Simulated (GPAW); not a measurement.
# SnS2 (1T monolayer): G0W0 on several meshes in GPAW

How does the mesh move the gap of SnS2 (1T monolayer)?

Method: LDA and many-body steps on it, plane waves, in GPAW 26.7.0.

## (1) Set-up

The cell holds 3 atoms: 1 Sn and 2 S. Its edges and angles: a = 3.613 Å, b = 3.613 Å, c = 13.900 Å, α = 90.0°, β = 90.0°, γ = 120.0°. Vacuum lies along c.

Coordinates:

```xyz
3
Lattice="3.6126 0.0000 0.0000 -1.8063 3.1286 0.0000 0.0000 0.0000 13.9000" Properties=species:S:1:pos:R:3
Sn    0.0000    0.0000    6.9500
S     0.0000    2.0857    8.4152
S     1.8063    1.0429    5.4848
```

The structure was relaxed with LDA. The runs that relaxed it are not among those shown.

## (2) Empty states on the mesh, 9×9×1 mesh, 265 bands

This step: GPAW 26.7.0; DFT, LDA, plane waves, PAW.

The sums over transitions need many empty states on a uniform mesh; this step solves for them.

Input file run.py:

```python
import json
import numpy as np
from gpaw.mpi import world
from gpaw import GPAW

calc = GPAW('gs.gpw').fixed_density(kpts={'size': (9, 9, 1), 'gamma': True},
    parallel={'domain': 1, 'band': 1},
    txt='nscf.txt')
calc.diagonalize_full_hamiltonian(nbands=265)
calc.write('full.gpw', mode='all')
res = {}
kpts = calc.get_ibz_k_points()
res['kpts'] = kpts
res['eigenvalues'] = [calc.get_eigenvalues(kpt=k) for k in range(len(kpts))]
res['n_electrons'] = calc.get_number_of_electrons()

if world.rank == 0:
    with open('result.json', 'w') as f:
        json.dump(res, f, default=lambda x: x.tolist())
```

Command:

```bash
$ mpirun -n 8 gpaw python run.py
```

Numbers of over 12 decimals in the logs are rounded to 6 here.

Output:

```text
Diagonalizing LCAO Hamiltonian
Converting LCAO to pw mode
convergence criteria:
- Maximum integral of absolute [eigenst]ate change: 4e-08 eV^2 / valence electron
maximum number of iterations: 100

SCF iterations
|iter     |     time |      energy | eigst |  dens |
|iter:   1|  |             | +0.79 |       |
|iter:   2|  |             | -0.51 |       |
|iter:   3|  |             | -1.56 |       |
[...]
|iter:  10|  |             | -6.57 |       |
|iter:  11|  |             | -7.21 |       |
|iter:  12|  |             | -7.89c|       |
SCF steps: 12
  __  _  _
 | _ |_)|_||  |
 |__||  | ||/\| - 26.7.0

Input parameters:
  mode=PW(ecut=450.000000),
  convergence={'density': 1e-06, 'bands': -3},
  gpts=array([18, 18, 70]),
  kpts=MonkhorstPack(size=(9, 9, 1), gamma=True),
  maxiter=100,
  nbands=20,
  occupations=Occupations(name='fermi-dirac', width=0.001, fixmagmom=False),
  parallel={'domain': 1, 'band': 1},
  xc=XC(name='LDA')
Matrix size: 3421x3421
# Writing to full.gpw (mode='all')
  [... matrices ...]

timing:  # [seconds]
  Total: 92.545  # ━━━━━━━━━━━━━━━━━━━━━━━━━━━━━━━━━━━━━━━━━━━━━━━━━━━━━━━━━━
```

Elapsed: 98 s, on 8 MPI ranks of Arm Neoverse V2, shared host; peak memory 7.1 GiB; 12 min of CPU time.

This step gave:

```yaml
gap: 1.542 eV
k_of_the_valence_top: 0.1111, 0, 0
k_of_the_conduction_bottom: 0.4444, 0, 0
least_direct_gap: 1.811 eV
k_points_computed: 12
lowest_point_of_the_top_converged_band_above_the_valence_top: 76.9312 eV
```

On this mesh the gap is 1.542 eV.

## (3) 9×9×1

Now the one-shot GW correction: screening in the RPA, then the self-energy of the levels asked for.

This step: G0W0 on LDA, plane waves, PAW.

Input file run.py:

```python
import json
import numpy as np
from gpaw.mpi import world
from gpaw.response.g0w0 import G0W0

gw = G0W0('full.gpw',
    filename='gw',
    kpts=[0, 1, 9],
    bands=(11, 15),
    ecut=48,
    nbands=118,
    truncation='2D',
    integrate_gamma='sphere',
    q0_correction=True,
    frequencies={'type': 'nonlinear', 'domega0': 0.15, 'omega2': 15.0},
    eta=0.1,
    nblocksmax=True)
gw.calculate()
res = {mode: {k: v for k, v in r.items() if k != 'sigma_eskwn'}
       for mode, r in gw.all_results.items()}

if world.rank == 0:
    with open('result.json', 'w') as f:
        json.dump(res, f, default=lambda x: x.tolist())
```

Command:

```bash
$ mpirun -n 8 gpaw python run.py
```

Output:

```text
Using integrator: PointIntegrator
NonLinearFrequencyDescriptor(from 0.000 to 67.346 eV, 158 points)
Nonperiodic BCs:  [False False  True]
Using integrator: PointIntegrator
NonLinearFrequencyDescriptor(from 0.000 to 67.346 eV, 158 points)
Nonperiodic BCs:  [False False  True]
Applying analytical 2D correction to W:
    Evaluating Gamma point contribution to W on a 17x17x1 grid
  ___  _ _ _
 |   || | | |
 | | || | | |
 |__ ||_____|
 |___|

BZ k-points: Symmetries present (total): 12

  [... matrices ...]
81 k-points: 9 x 9 x 1 Monkhorst-Pack grid
12 k-points in the irreducible part of the Brillouin zone
       k-points in crystal coordinates                weights
   0:     0.00000000    0.00000000    0.00000000          1/81
   1:     0.11111111    0.00000000    0.00000000          6/81
   2:     0.22222222   -0.11111111    0.00000000          6/81
   3:     0.22222222    0.00000000    0.00000000          6/81
   4:     0.33333333   -0.11111111    0.00000000         12/81
   5:     0.33333333    0.00000000    0.00000000          6/81
   6:     0.33333333    0.33333333    0.00000000          2/81
   7:     0.44444444   -0.22222222    0.00000000          6/81
   8:     0.44444444   -0.11111111    0.00000000         12/81
   9:     0.44444444    0.00000000    0.00000000          6/81
          ...
  11:     0.44444444    0.44444444    0.00000000          6/81

Distributing spins, k-points and bands (1 x 3 x 4) over 1 process
Number of blocks: 8

Quasi particle states:
k-points (IBZ indices): [0, 1, 9]
Band range: (11, 15)
  [... matrices ...]
Computational parameters:
Plane wave cut-off: 48 eV
Number of bands: 118
Coulomb cutoff: 2D
Broadening: 0.1 eV

fxc modes: GW
Kernel: RPA
Using full-frequency real axis integration
Summing all q:

Calculating screened Coulomb potential
2D Coulomb truncation
NonLinearFrequencyDescriptor(from 0.000 to 67.346 eV, 158 points)
Removing empty qpoint cache files...

Calculating chi0 body with:
    Ground state adapter containing:
    Number of spins: 1
    Number of kpoints: 81
    Number of irreducible kpoints: 12
    Number of completely occupied states: 13
    Number of partially occupied states: 13
    Occupied states memory: 4.498901 M / cpu

    Linear response parametrization:
    q_c: [0.0, 0.0, 0.0]
    Number of frequency points: 158
    Planewave cutoff: 48.0
    Number of bands: 118
    Number of planewaves: 111
    Broadening (eta): 0.1
    comm.size: 8
    kncomm.size: 1
    blockcomm.size: 8

    Memory estimate of potentially large arrays:
        chi0_wGG: 3.713070 M / cpu
Integrating chi0 body.

Symmetries of q_c:
    Direct symmetries (Uq -> q): 12
    Indirect symmetries (TUq -> q): 0
In total 12 allowed symmetries.

  [... matrices ...]
12 groups of equivalent kpoints. 85.185185% reduction.

Integral kind: spectral function
Integrating chi0 head and wings.

Symmetries of q_c:
    Direct symmetries (Uq -> q): 12
    Indirect symmetries (TUq -> q): 0
In total 12 allowed symmetries.

  [... matrices ...]
12 groups of equivalent kpoints. 85.185185% reduction.

Integral kind: spectral function wings

Calculating chi0 body with:
    Ground state adapter containing:
    Number of spins: 1
    Number of kpoints: 81
    Number of irreducible kpoints: 12
    Number of completely occupied states: 13
    Number of partially occupied states: 13
[... the further q-points ...]

Results:
f:      Occupation numbers
eps:     KS-eigenvalues [eV]
vxc:     KS vxc [eV]
exx:     Exact exchange [eV]
sigma:   Self-energies [eV]
dsigma:  Self-energy derivatives
Z:       Renormalization factors
qp:      QP-energies [eV]

k-point 0 (0): (0.000, 0.000, 0.000)                GW
band       f     eps     vxc     exx   sigma  dsigma       Z      qp
                                                                   GW
  11   1.000  -2.130 -16.296 -18.396   1.793  -0.339   0.747  -2.360
  12   1.000  -2.130 -16.296 -18.396   1.793  -0.339   0.747  -2.360
  13   0.000   0.432 -15.553 -11.389  -2.345  -0.269   0.788   1.866
  14   0.000   1.672 -12.976  -8.246  -3.083  -0.260   0.794   2.979

k-point 1 (1): (0.111, 0.000, 0.000)                GW
band       f     eps     vxc     exx   sigma  dsigma       Z      qp
                                                                   GW
  11   1.000  -2.696 -15.614 -17.875   1.895  -0.352   0.740  -2.967
  12   1.000  -2.047 -16.245 -18.356   1.807  -0.340   0.746  -2.274
[...]
k-point 2 (9): (0.444, 0.000, 0.000)                GW
band       f     eps     vxc     exx   sigma  dsigma       Z      qp
                                                                   GW
[...]
12   1.000  -2.316 -15.967 -18.270   1.910  -0.348   0.742  -2.607
  13   0.000  -0.505 -14.571 -10.576  -2.211  -0.288   0.776   0.879
  14   0.000   2.611 -12.519  -7.669  -3.199  -0.278   0.782   3.903
```

The job ended after 1.8 min (8 MPI ranks; peak memory 3.2 GiB; 13 min of CPU time).

This step gave:

```
G0W0 gap on the points computed              : 3.153 eV
least direct G0W0 gap on the computed points : 3.486 eV
Z at the valence top                         : 0.7462
Z at the conduction bottom                   : 0.7762
starting gap on the mesh                     : 1.542 eV
k of the valence top                         : 0.1111, 0, 0
k of the conduction bottom                   : 0.4444, 0, 0
```

The gap on the mesh goes from 1.54 eV to 3.15 eV, a correction of +1.61 eV.

## (4) Empty states on the mesh, 6×6×1 mesh, 128 bands

This step: DFT, LDA, plane waves, PAW.

Input file run.py:

```python
import json
import numpy as np
from gpaw.mpi import world
from gpaw import GPAW

calc = GPAW('gs.gpw').fixed_density(kpts={'size': (6, 6, 1), 'gamma': True},
    nbands=149,
    convergence={'bands': 128},
    txt='nscf.txt')
calc.write('full.gpw', mode='all')
res = {}
kpts = calc.get_ibz_k_points()
res['kpts'] = kpts
res['eigenvalues'] = [calc.get_eigenvalues(kpt=k) for k in range(len(kpts))]
res['n_electrons'] = calc.get_number_of_electrons()

if world.rank == 0:
    with open('result.json', 'w') as f:
        json.dump(res, f, default=lambda x: x.tolist())
```

Command:

```bash
$ mpirun -n 8 gpaw python run.py
```

Output:

```text
Diagonalizing LCAO Hamiltonian
Converting LCAO to pw mode
convergence criteria:
- Maximum integral of absolute [eigenst]ate change: 4e-08 eV^2 / valence electron
maximum number of iterations: 100

SCF iterations
|iter     |     time |      energy | eigst |  dens |
|iter:   1|  |             | +4.09 |       |
|iter:   2|  |             | +2.84 |       |
|iter:   3|  |             | +1.70 |       |
[...]
|iter:  14|  |             | -6.69 |       |
|iter:  15|  |             | -7.23 |       |
|iter:  16|  |             | -7.55c|       |
SCF steps: 16
  __  _  _
 | _ |_)|_||  |
 |__||  | ||/\| - 26.7.0

Input parameters:
  mode=PW(ecut=450.000000),
  convergence={'bands': 128},
  gpts=array([18, 18, 70]),
  kpts=MonkhorstPack(size=(6, 6, 1), gamma=True),
  maxiter=100,
  nbands=149,
  occupations=Occupations(name='fermi-dirac', width=0.001, fixmagmom=False),
  parallel={},
  xc=XC(name='LDA')
# Writing to full.gpw (mode='all')
  [... matrices ...]

timing:  # [seconds]
  Total: 0.092  # ━━━━━━━━━━━━━━━━━━━━━━━━━━━━━━━━━━━━━━━━━━━━━━━━━━━━━━━━━━━
```

Elapsed: 21 s, on 8 MPI ranks; peak memory 1.4 GiB; 2.5 min of CPU time.

Numbers from this step:

```yaml
gap: 1.482 eV
k_of_the_valence_top: 0.1667, 0, 0
k_of_the_conduction_bottom: 0.5, 0.5, 0
least_direct_gap: 1.760 eV
k_points_computed: 7
lowest_point_of_the_top_converged_band_above_the_valence_top: 45.93 eV
```

On this mesh the gap is 1.482 eV.

## (5) 6×6×1

This step: G0W0 on LDA, plane waves, PAW.

Input file run.py:

```python
import json
import numpy as np
from gpaw.mpi import world
from gpaw.response.g0w0 import G0W0

gw = G0W0('full.gpw',
    filename='gw',
    kpts=[0, 1, 6],
    bands=(11, 15),
    ecut=48,
    nbands=118,
    truncation='2D',
    integrate_gamma='sphere',
    q0_correction=True,
    frequencies={'type': 'nonlinear', 'domega0': 0.15, 'omega2': 15.0},
    eta=0.1,
    nblocksmax=True)
gw.calculate()
res = {mode: {k: v for k, v in r.items() if k != 'sigma_eskwn'}
       for mode, r in gw.all_results.items()}

if world.rank == 0:
    with open('result.json', 'w') as f:
        json.dump(res, f, default=lambda x: x.tolist())
```

Command:

```bash
$ mpirun -n 8 gpaw python run.py
```

Output:

```text
Using integrator: PointIntegrator
NonLinearFrequencyDescriptor(from 0.000 to 67.346 eV, 158 points)
Nonperiodic BCs:  [False False  True]
Using integrator: PointIntegrator
NonLinearFrequencyDescriptor(from 0.000 to 67.346 eV, 158 points)
Nonperiodic BCs:  [False False  True]
Applying analytical 2D correction to W:
    Evaluating Gamma point contribution to W on a 25x25x1 grid
  ___  _ _ _
 |   || | | |
 | | || | | |
 |__ ||_____|
 |___|

BZ k-points: Symmetries present (total): 12

  [... matrices ...]
36 k-points: 6 x 6 x 1 Monkhorst-Pack grid + [1/12,1/12,0.000000]
7 k-points in the irreducible part of the Brillouin zone
       k-points in crystal coordinates                weights
   0:     0.00000000    0.00000000    0.00000000          1/36
   1:     0.16666667    0.00000000    0.00000000          6/36
   2:     0.33333333   -0.16666667    0.00000000          6/36
   3:     0.33333333    0.00000000    0.00000000          6/36
   4:     0.33333333    0.33333333    0.00000000          2/36
   5:     0.50000000    0.33333333    0.00000000         12/36
   6:     0.50000000    0.50000000    0.00000000          3/36

Distributing spins, k-points and bands (1 x 3 x 4) over 1 process
Number of blocks: 8

Quasi particle states:
k-points (IBZ indices): [0, 1, 6]
Band range: (11, 15)
  [... matrices ...]
Computational parameters:
Plane wave cut-off: 48 eV
Number of bands: 118
Coulomb cutoff: 2D
Broadening: 0.1 eV

fxc modes: GW
Kernel: RPA
Using full-frequency real axis integration
Summing all q:

Calculating screened Coulomb potential
2D Coulomb truncation
NonLinearFrequencyDescriptor(from 0.000 to 67.346 eV, 158 points)
Removing empty qpoint cache files...

Calculating chi0 body with:
    Ground state adapter containing:
    Number of spins: 1
    Number of kpoints: 36
[...]
comm.size: 8
    kncomm.size: 1
    blockcomm.size: 8

    Memory estimate of potentially large arrays:
        chi0_wGG: 3.713070 M / cpu
Integrating chi0 body.

Symmetries of q_c:
    Direct symmetries (Uq -> q): 12
    Indirect symmetries (TUq -> q): 0
In total 12 allowed symmetries.

  [... matrices ...]
7 groups of equivalent kpoints. 80.555556% reduction.

Integral kind: spectral function
Integrating chi0 head and wings.

Symmetries of q_c:
    Direct symmetries (Uq -> q): 12
    Indirect symmetries (TUq -> q): 0
In total 12 allowed symmetries.

  [... matrices ...]
7 groups of equivalent kpoints. 80.555556% reduction.

Integral kind: spectral function wings

Calculating chi0 body with:
    Ground state adapter containing:
    Number of spins: 1
    Number of kpoints: 36
    Number of irreducible kpoints: 7
    Number of completely occupied states: 13
    Number of partially occupied states: 13
[... the further q-points ...]

Results:
f:      Occupation numbers
eps:     KS-eigenvalues [eV]
vxc:     KS vxc [eV]
exx:     Exact exchange [eV]
sigma:   Self-energies [eV]
dsigma:  Self-energy derivatives
Z:       Renormalization factors
qp:      QP-energies [eV]

k-point 0 (0): (0.000, 0.000, 0.000)                GW
band       f     eps     vxc     exx   sigma  dsigma       Z      qp
                                                                   GW
  11   1.000  -2.130 -16.296 -18.431   1.805  -0.342   0.745  -2.377
  12   1.000  -2.130 -16.296 -18.431   1.805  -0.342   0.745  -2.377
  13   0.000   0.432 -15.553 -11.344  -2.368  -0.280   0.781   1.870
[...]
k-point 1 (1): (0.167, 0.000, 0.000)                GW
band       f     eps     vxc     exx   sigma  dsigma       Z      qp
                                                                   GW
[...]
k-point 2 (6): (0.500, 0.500, 0.000)                GW
band       f     eps     vxc     exx   sigma  dsigma       Z      qp
                                                                   GW
[...]
13   0.000  -0.569 -14.550 -10.569  -2.187  -0.290   0.775   0.823
  14   0.000   2.581 -12.483  -7.626  -3.192  -0.284   0.779   3.878
```

It took 33 s on 8 MPI ranks; peak memory 2.5 GiB.

This step gave:

```yaml
g0w0_gap_on_the_points_computed: 3.125 eV
least_direct_g0w0_gap_on_the_computed_points: 3.463 eV
z_at_the_valence_top: 0.7486
z_at_the_conduction_bottom: 0.7754
starting_gap_on_the_mesh: 1.482 eV
k_of_the_valence_top: 0.1667, 0, 0
k_of_the_conduction_bottom: 0.5, 0.5, 0
```

Against G0W0 in GPAW (9×9×1 mesh, 118 bands, screening to 48 eV, full frequency, Hilbert transform), the gap moves by −0.028 eV.

## (6) Side by side

Times are wall times on 8 MPI ranks of Arm Neoverse V2, shared host, good to a factor of about two.

```csv
run,mesh,bands,screening cutoff (eV),DFT gap (eV),gap on the mesh (eV),direct (eV),time
9×9×1,9×9×1,118,48,1.542,3.153,3.486,1.8 min
6×6×1,6×6×1,118,48,1.482,3.125,3.463,33 s
```

## (7) Results

```
9×9×1        : 3.153 eV
6×6×1        : 3.125 eV
known limits : not at the basis limit; no spin-orbit coupling
```

In words: 6×6×1: −0.028 eV against 9×9×1, −0.060 eV of it in the start. Bands and cutoff are finite, so the gap is not at the basis limit. The miss can reach some tenths of an eV and take either sign; the mesh is an error of its own. These stock PAW sets were not made for GW. In the G0W0 runs levels were corrected at 3 k points alone, so a gap called «on the mesh» is the least over those, and an edge elsewhere would be missed. A denser mesh or path gives a starting gap of 1.47 eV: the GW mesh misses a band edge, so its gaps are not the fundamental one. The many-body steps are scalar-relativistic: spin-orbit coupling is not in them.

[Paths, hosts, dates, memory and timing lines, banners, echoed tables and standing remarks are left out of the program output.]

[Logs are printed without paths, hosts, clocks, repeated set-up lines and the standing remarks that a program may print on its own settings, such as how far it seeks lower states.]

[Runs of the session that timed out or met a known fault of the program may be left out.]

[Hosts, paths, dates, database ids (printed as entryN), source tags and the programs' standing remarks are cut or masked in the printed files.]
